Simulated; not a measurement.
## Al(110) / 5.0 Å vacuum / Al(110): how fine must the k-mesh be?

Aim: the cost and the error of coarse meshes across the current in Al(110) / 5.0 Å vacuum / Al(110).

Method: plane-wave DFT, PBE, PAW files; density and current solved under bias between two reservoirs (Landauer), atoms on ideal sites.

## (1) The starting structure

The cell holds 34 atoms: 34 Al. Cell: a = 2.862 Å, b = 4.048 Å, c = 64.798 Å, α = 90.0°, β = 90.0°, γ = 90.0°. It derives from Al. Regions: left lead, 17 atoms (17 Al); right lead, 17 atoms (17 Al). Vacuum lies along c.

## (2) Transmission mesh of span 12 Å

This rung takes 4×3 points for the density and 6×4 for the transmission; the ladder names a rung by the width, 12 Å, that the transmission's count times the spacing of lattice rows has to reach. The coarsest rung comes first, to see how wrong a quick look can be.

o

input.yaml

```yaml
crystal:
  lattice:
    - [2.862347037, 0.0, 0.0]
    - [0.0, 4.04797, 0.0]
    - [0.0, 0.0, 64.7975525926]
  atoms:
    - { symbol: Al, position: [0.0, 0.0, 0.1080287715] }
    - { symbol: Al, position: [0.5, 0.5, 0.1301156167] }
    - { symbol: Al, position: [0.0, 0.0, 0.152202462] }
    - { symbol: Al, position: [0.5, 0.5, 0.1742893073] }
    - { symbol: Al, position: [0.0, 0.0, 0.1963761526] }
    - { symbol: Al, position: [0.5, 0.5, 0.2184629978] }
    - { symbol: Al, position: [0.0, 0.0, 0.2405498431] }
    - { symbol: Al, position: [0.5, 0.5, 0.2626366884] }
    - { symbol: Al, position: [0.0, 0.0, 0.2847235337] }
    - { symbol: Al, position: [0.5, 0.5, 0.306810379] }
    - { symbol: Al, position: [0.0, 0.0, 0.3288972242] }
    - { symbol: Al, position: [0.5, 0.5, 0.3509840695] }
    - { symbol: Al, position: [0.0, 0.0, 0.3730709148] }
    - { symbol: Al, position: [0.5, 0.5, 0.3951577601] }
    - { symbol: Al, position: [0.0, 0.0, 0.4172446054] }
    - { symbol: Al, position: [0.5, 0.5, 0.4393314506] }
    - { symbol: Al, position: [0.0, 0.0, 0.4614182959] }
    - { symbol: Al, position: [0.0, 0.0, 0.5385817041] }
    - { symbol: Al, position: [0.5, 0.5, 0.5606685494] }
    - { symbol: Al, position: [0.0, 0.0, 0.5827553946] }
    - { symbol: Al, position: [0.5, 0.5, 0.6048422399] }
    - { symbol: Al, position: [0.0, 0.0, 0.6269290852] }
    - { symbol: Al, position: [0.5, 0.5, 0.6490159305] }
    - { symbol: Al, position: [0.0, 0.0, 0.6711027758] }
    - { symbol: Al, position: [0.5, 0.5, 0.693189621] }
    - { symbol: Al, position: [0.0, 0.0, 0.7152764663] }
    - { symbol: Al, position: [0.5, 0.5, 0.7373633116] }
    - { symbol: Al, position: [0.0, 0.0, 0.7594501569] }
    - { symbol: Al, position: [0.5, 0.5, 0.7815370022] }
    - { symbol: Al, position: [0.0, 0.0, 0.8036238474] }
    - { symbol: Al, position: [0.5, 0.5, 0.8257106927] }
    - { symbol: Al, position: [0.0, 0.0, 0.847797538] }
    - { symbol: Al, position: [0.5, 0.5, 0.8698843833] }
    - { symbol: Al, position: [0.0, 0.0, 0.8919712285] }
kpoints:
  mp_grid: { grid: [4, 3, 1] }
hamiltonian:
  xc: pbe
scf:
  occupations: { method: fermi_dirac, width: 0.1 }
  max_iter: 80
output:
  current_voltage:
    leads: [[7, 9], [24, 26]]
    bias: [0.5]
    kmesh: [6, 4]
    de: 0.036
    electrode_ends: [16, 17]
  write_potential: true
  write_density: true
  volumetric_format: npy
```

Command:

```console
$ dft run input.yaml --threads 8 --pin off --max-ram 14336MiB --backend cpu --events-out ev --progress --plain --runs-dir out
```

Numbers of over 12 decimals in the logs are rounded to 6 here.

Output:

```text
Engine: dft, aarch64-unknown-linux-gnu
Pseudopotentials: kind: paw
Pseudopotential: Al, paw, valence charge 3, recommended cutoff 420 eV (normal), Al.paw
Functional definition: PBE
  parameter kappa = 0.804
  parameter beta = 0.066725
  exchange = pbe_x(kappa = kappa, mu = beta*pi^2/3)
  correlation = pbe_c(beta = beta)
Crystal: 34 atoms, lattice volume = 750.789 Å³
Basis set: ecut = 420 eV, 14729 PW (Γ)
Bands: 85, of which v1, the nominal top of the filled ones, is band 51 counted from 1 (50 counted from 0)
Symmetry: 8 space group operations
Space group: Pmmm (ITA 47), of the structure as read, at distance tolerance 9.1e-5 Å
k-points: 6 of 12
Non-local potential: Al, projectors of the file, l = 0: 2, l = 1: 2, l = 2: 1
PAW form: soft (Blöchl's): semilocal exchange-correlation on the pseudo side does not see the compensation charge
PAW one-centre angular grid: Al, 110 points (default); XC on 64 Gauss nodes
Initial density: superposition of atomic densities (neutral atoms: chi_scale 0, normalization atom), corrected by the library's trained network
Initial wavefunctions: pseudopotential atomic-orbital guess
Functional: x = pbe(κ = 0.804, μ = 0.219515), c = pbe(β = 0.066725)
SCF iter   1: F=—  HF=-18270.465643 eV  |F-HF|=—  |Δ(HF+E_count)|=         —  Δρ=2.94e-3  dr2=3.20e0  ethr=1.77e-3  ⟨swp⟩=11.0  Hψ=3200  notcnv=0  defer=20
preconditioner: auto → LDOS  [metal: Δε(μ)=0.030 eV  Ē_g=6.593 eV  σ=0.100 eV  W_gap=0.07  n_scr=90 (ndim 8)  ℏωp=13.7 eV  f_vac=0.169  D(μ)=21.22/eV (n_scr^D=134)  β→1.0]
SCF iter   2: F=—  HF=-18270.407173 eV  |F-HF|=—  |Δ(HF+E_count)|=   5.85e-2  Δρ=9.06e-4  dr2=1.91e-2  ethr=1.77e-3  ⟨swp⟩=1.8  Hψ=593  notcnv=0  defer=22
SCF iter   3: F=—  HF=-18270.408942 eV  |F-HF|=—  |Δ(HF+E_count)|=   1.77e-3  Δρ=2.22e-4  dr2=4.64e-3  ethr=1.87e-5  ⟨swp⟩=2.5  Hψ=804  notcnv=0  defer=25
SCF iter   4: F=—  HF=-18270.408914 eV  |F-HF|=—  |Δ(HF+E_count)|=   2.83e-5  Δρ=6.13e-5  dr2=3.46e-4  ethr=4.54e-6  ⟨swp⟩=1.3  Hψ=480  notcnv=0  defer=25
SCF iter   5: F=—  HF=-18270.408903 eV  |F-HF|=—  |Δ(HF+E_count)|=   1.06e-5  Δρ=1.76e-5  dr2=1.03e-5  ethr=3.39e-7  ⟨swp⟩=2.3  Hψ=726  notcnv=0  defer=25
SCF iter   6: F=—  HF=-18270.408926 eV  |F-HF|=—  |Δ(HF+E_count)|=   2.32e-5  Δρ=4.21e-6  dr2=1.06e-6  ethr=1.01e-8  ⟨swp⟩=2.7  Hψ=901  notcnv=0  defer=25
SCF iter   7: F=-18270.408926 eV  HF=-18270.408926 eV  |F-HF|=8.48e-9  |Δ(HF+E_count)|=   8.87e-8  Δρ=9.67e-7  dr2=2.05e-8  ethr=9.80e-11  ⟨swp⟩=20.8  Hψ=2725  notcnv=0
SCF 1 converged in 7 iterations: F = -18270.408926 eV  dr2 = 2.05e-8
  greatest PAW one-centre occupation: 0.484 electrons in one spin orbital (limit 2), on the Al atom at site 33 (counted from 0), in its partial waves of l = 0
bias +0 V, iteration  1: dr2 8.42e-2 eV, mean Fermi level 4.8970 eV
bias +0 V, iteration  2: dr2 8.53e-4 eV, mean Fermi level 4.8950 eV
bias +0 V, iteration  3: dr2 1.62e-4 eV, mean Fermi level 4.8955 eV
bias +0 V, iteration  4: dr2 8.27e-6 eV, mean Fermi level 4.8952 eV
bias +0 V, iteration  5: dr2 4.51e-7 eV, mean Fermi level 4.8953 eV
bias +0 V, iteration  6: dr2 6.89e-8 eV, mean Fermi level 4.8952 eV
bias +0.5 V, iteration  1: dr2 3.64e2 eV, mean Fermi level 4.8986 eV
bias +0.5 V, iteration  2: dr2 1.51e1 eV, mean Fermi level 4.8948 eV
bias +0.5 V, iteration  3: dr2 7.82e-2 eV, mean Fermi level 4.8959 eV
bias +0.5 V, iteration  4: dr2 6.87e-3 eV, mean Fermi level 4.8963 eV
bias +0.5 V, iteration  5: dr2 1.50e-4 eV, mean Fermi level 4.8965 eV
bias +0.5 V, iteration  6: dr2 5.06e-5 eV, mean Fermi level 4.8964 eV
bias +0.5 V, iteration  7: dr2 1.95e-5 eV, mean Fermi level 4.8965 eV
bias +0.5 V, iteration  8: dr2 6.02e-7 eV, mean Fermi level 4.8965 eV
bias +0.5 V, iteration  9: dr2 1.35e-7 eV, mean Fermi level 4.8965 eV
bias +0.5 V, iteration 10: dr2 7.34e-9 eV, mean Fermi level 4.8965 eV
transmission: 38 of 360 steps passed
transmission: 84 of 360 steps passed
[...]
transmission: 360 of 360 steps passed
WARN: The output density's exchange-correlation potential varies sharply where the density is thin. Do not read a vacuum level from v_tot or v_xc, or from such a field of the output density. On a cell that repeats whose density bears no net charge and no dipole along the vacuum's axis use v_es (v_loc + v_h of the components); under efield.dipole_correction with no amplitude use v_es + v_field, which holds any externa [...]
SCF converged after 7 iterations
Free energy (F): -18270.408926 eV
Harris-Foulkes:  -18270.408926 eV  (|F-HF|=8.48e-9)
Internal energy: -18269.698920 eV  (E = F + TS)
E sigma→0 (E₀):  -18270.053923 eV
Entropy (-TS):   -0.710006 eV (-20.883 meV/atom)
Fermi energy:    4.892445 eV
--- Per-component energies (eV) ---
  E_band       = 71.899323
  E_kinetic    = 759.673373
  E_local      = -25840.525068  (includes V_loc(G=0)·N_el)
  E_nonlocal   = 351.861556
  E_hartree    = 12948.100513
  E_xc         = -1341.185982
  E_vxc        = -971.509223  (∫ρ·V_xc dr)
  E_paw        = -15888.647642  (= ΣΔE_a)
  E_vpaw       = -123.814242  (= ΣTr[D̂ρ^β])
  E_aug_tail   = -0.000075  (compensation charges beyond the density's cutoff)
  E_ewald      = 10741.024405
  E_smearing   = -0.710006  (= −TS)
  E_closure    = -0.000000  (closes the sum)
  Σ components = -18270.408926   (vs F -18270.408926, Δ=0.00e0)
--- Band table (eV; the first three rows and the last of 6) ---
  k-point 0: bands = [... 47 lower, 4.3537, 4.7016, 4.7034, 4.7330, 4.7823, 5.1240, 5.2745, 5.4911, ... 30 higher]
  k-point 1: bands = [... 47 lower, 4.5831, 4.7021, 4.8449, 5.7381, 5.7881, 5.8770, 6.0695, 6.9175, ... 30 higher]
  k-point 2: bands = [... 47 lower, 4.8262, 5.0432, 5.0438, 5.0448, 5.0632, 5.0905, 5.1736, 5.2086, ... 30 higher]
  k-point 5: bands = [... 47 lower, 3.1529, 3.1790, 3.1862, 3.4989, 3.5015, 3.6731, 3.6739, 4.0439, ... 30 higher]
--- Current–voltage curve ---
  leads      : [7, 9] from 7.00 to 29.90 and [24, 26] from 34.90 to 57.80 Å, reservoirs outside 21.57 and 43.23
  electrodes : end at 29.90 and 34.90 Å
  density    : 148 bands, filled at a thermal energy of 1.000e-1 eV; current at 300 K
  bias (V)   current (A)   every other point   every other energy   edges, levels   drop (V)   electrons moved   misfit (meV)   iterations
        +0      0.0000e0            0.0000e0             0.0000e0        0.0000e0     +0.000            0.00e0           40.8   6
      +0.5     3.9137e-6           3.3906e-6            3.9204e-6      1.4740e-11     +0.487           1.26e-2           42.5   10
  At 0 V the conductance is 1.4096e-5 S, 1.2166e14 S/m².
```

The job ended after 77 s (8 threads of Arm Neoverse V2, shared host; peak memory 3.7 GiB; 9 min of CPU time).

The column dr2 measures how far the density is from self-consistency, as an energy; F and HF (Harris–Foulkes) agree once it is small.

The run finished; it serves as a test, and its numbers are not taken as the result.

## (3) Transmission mesh of span 25 Å

This rung takes 7×5 points for the density and 10×8 for the transmission; the ladder names a rung by the width, 25 Å, that the transmission's count times the spacing of lattice rows has to reach.

f

Edit input.yaml of step 2 so:

```diff
@@ -41,3 +41,3 @@
 kpoints:
-  mp_grid: { grid: [4, 3, 1] }
+  mp_grid: { grid: [7, 5, 1] }
 hamiltonian:
@@ -51,3 +51,3 @@
     bias: [0.5]
-    kmesh: [6, 4]
+    kmesh: [10, 8]
     de: 0.036
```

Output:

```text
[...]
Crystal: 34 atoms, lattice volume = 750.789 Å³
Basis set: ecut = 420 eV, 14729 PW (Γ)
Bands: 85, of which v1, the nominal top of the filled ones, is band 51 counted from 1 (50 counted from 0)
Symmetry: 8 space group operations
[...]
k-points: 12 of 35
[...]
SCF iter   1: F=—  HF=-18272.701723 eV  |F-HF|=—  |Δ(HF+E_count)|=         —  Δρ=1.43e-3  dr2=8.85e-2  ethr=1.77e-3  ⟨swp⟩=10.7  Hψ=6180  notcnv=0  defer=25
[...]
SCF iter   6: F=-18272.700507 eV  HF=-18272.700507 eV  |F-HF|=4.19e-9  |Δ(HF+E_count)|=   3.34e-7  Δρ=2.04e-6  dr2=8.62e-8  ethr=9.80e-11  ⟨swp⟩=27.0  Hψ=5764  notcnv=0
SCF 1 converged in 6 iterations: F = -18272.700507 eV  dr2 = 8.62e-8
[...]
bias +0 V, iteration  1: dr2 4.17e-3 eV, mean Fermi level 4.9631 eV
bias +0 V, iteration  2: dr2 1.59e-4 eV, mean Fermi level 4.9622 eV
bias +0 V, iteration  3: dr2 1.32e-5 eV, mean Fermi level 4.9620 eV
bias +0 V, iteration  4: dr2 4.95e-7 eV, mean Fermi level 4.9619 eV
bias +0 V, iteration  5: dr2 3.33e-8 eV, mean Fermi level 4.9618 eV
bias +0.5 V, iteration  1: dr2 1.52e2 eV, mean Fermi level 4.9423 eV
bias +0.5 V, iteration  2: dr2 7.45e-1 eV, mean Fermi level 4.9609 eV
bias +0.5 V, iteration  3: dr2 1.66e-2 eV, mean Fermi level 4.9636 eV
bias +0.5 V, iteration  4: dr2 1.26e-4 eV, mean Fermi level 4.9633 eV
bias +0.5 V, iteration  5: dr2 2.44e-5 eV, mean Fermi level 4.9636 eV
bias +0.5 V, iteration  6: dr2 4.31e-6 eV, mean Fermi level 4.9636 eV
bias +0.5 V, iteration  7: dr2 7.69e-7 eV, mean Fermi level 4.9636 eV
bias +0.5 V, iteration  8: dr2 8.02e-8 eV, mean Fermi level 4.9636 eV
transmission: 90 of 900 steps passed
transmission: 180 of 900 steps passed
[...]
transmission: 900 of 900 steps passed
[...]
SCF converged after 6 iterations
Free energy (F): -18272.700507 eV
[...]
Internal energy: -18272.269244 eV  (E = F + TS)
E sigma→0 (E₀):  -18272.484876 eV
Entropy (-TS):   -0.431262 eV (-12.684 meV/atom)
Fermi energy:    4.963590 eV
[...]
--- Band table (eV; the first three rows and the last of 12) ---
  k-point 0: bands = [... 47 lower, 4.3537, 4.6898, 4.6916, 4.7428, 4.7880, 5.1070, 5.2598, 5.4890, ... 30 higher]
  k-point 1: bands = [... 47 lower, 5.1132, 5.2898, 5.4740, 6.1753, 6.2285, 6.4743, 6.5719, 6.5719, ... 30 higher]
  k-point 2: bands = [... 47 lower, 4.3631, 4.6344, 4.7081, 5.4773, 5.5945, 5.8279, 5.9303, 6.6622, ... 30 higher]
  k-point 11: bands = [... 47 lower, 3.0631, 3.2430, 3.2434, 3.5758, 3.5864, 3.6196, 3.6235, 3.6594, ... 30 higher]
--- Current–voltage curve ---
[...]
electrodes : end at 29.90 and 34.90 Å
  density    : 145 bands, filled at a thermal energy of 1.000e-1 eV; current at 300 K
[...]
+0.5     3.9151e-6           4.0991e-6            3.9162e-6       2.0721e-9     +0.480           1.23e-2           32.7   8
  At 0 V the conductance is 9.5481e-6 S, 8.2405e13 S/m².
```

The job ended after 2.4 min (8 threads; peak memory 5.5 GiB).

The run finished; it serves as a test, and its numbers are not taken as the result.

## (4) Transmission mesh of span 50 Å

This rung takes 7×5 points for the density and 18×14 for the transmission; the ladder names a rung by the width, 50 Å, that the transmission's count times the spacing of lattice rows has to reach.

×

Edit input.yaml of step 3 so:

```diff
@@ -51,3 +51,3 @@
     bias: [0.5]
-    kmesh: [10, 8]
+    kmesh: [18, 14]
     de: 0.036
```

Output:

```text
[...]
Crystal: 34 atoms, lattice volume = 750.789 Å³
Basis set: ecut = 420 eV, 14729 PW (Γ)
Bands: 85, of which v1, the nominal top of the filled ones, is band 51 counted from 1 (50 counted from 0)
Symmetry: 8 space group operations
[...]
k-points: 12 of 35
[...]
SCF iter   1: F=—  HF=-18272.701723 eV  |F-HF|=—  |Δ(HF+E_count)|=         —  Δρ=1.43e-3  dr2=8.85e-2  ethr=1.77e-3  ⟨swp⟩=10.7  Hψ=6180  notcnv=0  defer=25
[...]
SCF iter   6: F=-18272.700507 eV  HF=-18272.700507 eV  |F-HF|=4.19e-9  |Δ(HF+E_count)|=   3.34e-7  Δρ=2.04e-6  dr2=8.62e-8  ethr=9.80e-11  ⟨swp⟩=27.0  Hψ=5764  notcnv=0
SCF 1 converged in 6 iterations: F = -18272.700507 eV  dr2 = 8.62e-8
[...]
bias +0 V, iteration  1: dr2 4.17e-3 eV, mean Fermi level 4.9631 eV
bias +0 V, iteration  2: dr2 1.59e-4 eV, mean Fermi level 4.9622 eV
bias +0 V, iteration  3: dr2 1.32e-5 eV, mean Fermi level 4.9620 eV
bias +0 V, iteration  4: dr2 4.95e-7 eV, mean Fermi level 4.9619 eV
bias +0 V, iteration  5: dr2 3.33e-8 eV, mean Fermi level 4.9618 eV
bias +0.5 V, iteration  1: dr2 1.52e2 eV, mean Fermi level 4.9423 eV
bias +0.5 V, iteration  2: dr2 7.45e-1 eV, mean Fermi level 4.9609 eV
bias +0.5 V, iteration  3: dr2 1.66e-2 eV, mean Fermi level 4.9636 eV
bias +0.5 V, iteration  4: dr2 1.26e-4 eV, mean Fermi level 4.9633 eV
bias +0.5 V, iteration  5: dr2 2.44e-5 eV, mean Fermi level 4.9636 eV
bias +0.5 V, iteration  6: dr2 4.31e-6 eV, mean Fermi level 4.9636 eV
bias +0.5 V, iteration  7: dr2 7.69e-7 eV, mean Fermi level 4.9636 eV
bias +0.5 V, iteration  8: dr2 8.02e-8 eV, mean Fermi level 4.9636 eV
transmission: 240 of 2400 steps passed
transmission: 480 of 2400 steps passed
[...]
transmission: 2400 of 2400 steps passed
[...]
SCF converged after 6 iterations
Free energy (F): -18272.700507 eV
[...]
Internal energy: -18272.269244 eV  (E = F + TS)
E sigma→0 (E₀):  -18272.484876 eV
Entropy (-TS):   -0.431262 eV (-12.684 meV/atom)
Fermi energy:    4.963590 eV
[...]
--- Band table (eV; the first three rows and the last of 12) ---
  k-point 0: bands = [... 47 lower, 4.3537, 4.6898, 4.6916, 4.7428, 4.7880, 5.1070, 5.2598, 5.4890, ... 30 higher]
  k-point 1: bands = [... 47 lower, 5.1132, 5.2898, 5.4740, 6.1753, 6.2285, 6.4743, 6.5719, 6.5719, ... 30 higher]
  k-point 2: bands = [... 47 lower, 4.3631, 4.6344, 4.7081, 5.4773, 5.5945, 5.8279, 5.9303, 6.6622, ... 30 higher]
  k-point 11: bands = [... 47 lower, 3.0631, 3.2430, 3.2434, 3.5758, 3.5864, 3.6196, 3.6235, 3.6594, ... 30 higher]
--- Current–voltage curve ---
[...]
electrodes : end at 29.90 and 34.90 Å
  density    : 145 bands, filled at a thermal energy of 1.000e-1 eV; current at 300 K
[...]
At 0 V the conductance is 8.8927e-6 S, 7.6749e13 S/m².
```

The job ended after 4.1 min (8 threads; peak memory 5.4 GiB).

This step gave:

* free energy: -18272.7005 eV
* energy at zero smearing: -18272.4849 eV
* Fermi energy: 4.964 eV
* conductance at 0 V: 7.67e13 S/m²
* conductance at 0 V per cell: 0.1148 G₀
* current at 0.5 V: 3.45e-6 A
* voltage drop at 0.5 V: 0.4803 V
* cell area: 11.59 Å²
* I/V at the lowest positive bias, per cell: 0.08896 G₀

Cell area 11.587 Å². Current through one cell, I against bias:

```csv
bias (V),"current through one cell, I (μA)"
0.000,0
0.500,3.45
```

Curves for up to five of the biases; the window between the two Fermi levels is ±V/2. The transmission per spin, zone mean by energy, zero at the mean Fermi level; read off at these points:

```csv
energy (eV),0 V,0.5 V
-0.540,-,0.0702
-0.504,-,0.0728
-0.468,-,0.0724
-0.432,-,0.0780
-0.396,-,0.0667
-0.360,-,0.0697
-0.324,-,0.0722
-0.288,0.116,0.0798
-0.252,0.110,0.0702
-0.216,0.112,0.0746
-0.180,0.0993,0.0886
-0.144,0.0915,0.0811
-0.108,0.101,0.0754
-0.072,0.111,0.0840
-0.036,0.130,0.101
0.000,0.107,0.0889
0.036,0.107,0.0927
0.072,0.117,0.0840
0.108,0.119,0.0956
0.144,0.123,0.0984
0.180,0.116,0.0985
0.216,0.127,0.101
0.252,0.111,0.103
0.288,0.117,0.106
0.324,-,0.111
0.360,-,0.104
0.396,-,0.121
0.432,-,0.123
0.468,-,0.117
0.504,-,0.115
0.540,-,0.120
```

The open channels of the leads at 0 V, zone mean by energy, zero at the Fermi level:

```csv
energy (eV),channels left,channels right
-0.288,2.15,2.15
-0.252,2.15,2.15
-0.216,2.18,2.18
-0.180,2.12,2.12
-0.144,2.17,2.17
-0.108,2.14,2.14
-0.072,2.11,2.11
-0.036,2.05,2.05
0.000,2.12,2.12
0.036,2.15,2.15
0.072,2.15,2.15
0.108,2.20,2.20
0.144,2.27,2.27
0.180,2.27,2.27
0.216,2.26,2.26
0.252,2.26,2.26
0.288,2.31,2.31
```

Table of Hartree potential energy less that at 0 V, planar mean, 0.5 V by z:

z (Å), Hartree potential energy less that at 0 V, planar mean, 0.5 V (eV) and a bar from the least value:
```
        0     -0.005 ###############
        2      0.089 ####################
        4      0.183 ##########################
        6      0.248 ##############################
        8      0.251 ##############################
       10      0.249 ##############################
       12      0.248 ##############################
       14      0.247 ##############################
       16      0.245 ##############################
       18      0.244 ##############################
       20      0.243 ##############################
       22      0.245 ##############################
       24      0.240 #############################
       26      0.240 #############################
       28      0.236 #############################
       30      0.236 #############################
       32      0.065 ###################
       34     -0.229 #
       36     -0.238 #
       38     -0.236 #
       40     -0.238 #
       42     -0.238 #
       44     -0.234 #
       46     -0.234 #
       48     -0.241 
       50     -0.247 
       52     -0.246 
       54     -0.244 
       56     -0.245 
       58     -0.246 
       60     -0.226 #
       62     -0.139 #######
       64     -0.043 ############
```

The biased cycles converged, and the potential of a lead differs from one period to the next by at most 33 meV, within some hundredths of an eV as wanted.

(Part 1 of 2 ends here.)

[Logs are printed without paths, hosts, clocks, repeated set-up lines and the standing remarks that a program may print on its own settings, such as how far it seeks lower states.]

[Hosts, paths, dates, database ids (printed as entryN), source tags and the programs' standing remarks are cut or masked in the printed files.]
